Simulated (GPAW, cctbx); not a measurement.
# ZrC under hydrostatic strain (PBE): the 111 structure factor

Question: how do the X-ray and electron structure factors of 111 follow the lattice constant, and does the bonding part keep its size?

ZrC (Fm-3m, 8 atoms in the cube) is run at 7 fixed lattice constants; settings at the smallest: PBE, 600 eV, 11×11×11 k-points, Fermi–Dirac width 0.1 eV. All densities: GPAW, PBE, all-electron density rebuilt from PAW, static atoms, no spin–orbit coupling; “free” means superposed spherical PBE atoms. F and V are absolute values.

| a (Å) | d (Å) | F free (e) | F crystal (e) | ΔF (e) | V free (V) | V crystal (V) | Δρ at the bond midpoint (e/Å³) |
| --- | --- | --- | --- | --- | --- | --- | --- |
| 4.5216 | 2.6105 | 112.23 | 110.86 | -1.38 | 8.031 | 8.496 | +0.05 |
| 4.5922 | 2.6513 | 112.62 | 111.23 | -1.38 | 7.779 | 8.240 | +0.05 |
| 4.6535 | 2.6867 | 112.94 | 111.55 | -1.39 | 7.570 | 8.027 | +0.05 |
| 4.7100 | 2.7193 | 113.24 | 111.84 | -1.40 | 7.384 | 7.838 | +0.05 |
| 4.7712 | 2.7547 | 113.55 | 112.14 | -1.41 | 7.189 | 7.641 | +0.05 |
| 4.8984 | 2.8281 | 114.17 | 112.75 | -1.43 | 6.808 | 7.253 | +0.05 |

**Problem.** Fit |V(111)| of the crystal against a and predict it at a = 4.8325 Å.

Take x = a − 4.7. Least squares by hand for |V| = A + B·x, n = 6: Σx = -0.05310, Σy = 47.4950, Σx² = 0.090142, Σxy = -0.7158. B = (nΣxy − ΣxΣy)/(nΣx² − (Σx)²) = -3.2950, A = (Σy − BΣx)/n = 7.8867. Residuals: +0.021, -0.002, -0.013, -0.016, -0.011, +0.020 V.

At x = 0.1325 the line gives 7.450 V.

A parabola through the same points has an x² coefficient of +1.0261 (r.m.s. residual 0.001, against 0.015 for the line) and gives 7.450 V.

The withheld run gives 7.450 V: the line misses by 0.000 and the parabola by 0.000 V, on a range of 1.243 V across the series. The line's close hit is chance: its residuals are curved and cross zero near this point. Its full row: a (Å) 4.8325, d (Å) 2.7900, F free (e) 113.85, F crystal (e) 112.44, ΔF (e) -1.42, V free (V) 7.002, V crystal (V) 7.450, Δρ at the bond midpoint (e/Å³) +0.05.

|V| falls by 0.155 V, or 2.0 %, for each per cent of expansion. The bonding part ΔF goes from -1.38 e at the smallest cell to -1.43 e at the largest, nearly constant. In V it is worth +5.8 to +6.5 %.

Measured cost of this study's runs, whether or not they are used above (ZrC), on shared hosts:

| program | run | level | atoms | k-mesh | cutoff | hardware | runs | wall time |
| --- | --- | --- | --- | --- | --- | --- | --- | --- |
| GPAW | SCF and density | PBE | 2 | 11×11×11 | 600 eV | 4 MPI ranks of Arm Neoverse N1 | 6 | 13 to 25 s each |
| cctbx | structure factors | – | – | – | – | 1 thread of Arm Neoverse N1 | 7 | 0.44 to 1.3 s each |
| GPAW | SCF and density | PBE | 2 | 10×10×10 | 600 eV | 4 MPI ranks of Arm Neoverse N1 | 1 | 13 s |

Each time is that of one step. Some steps read the files of earlier runs, which need not all be listed here.
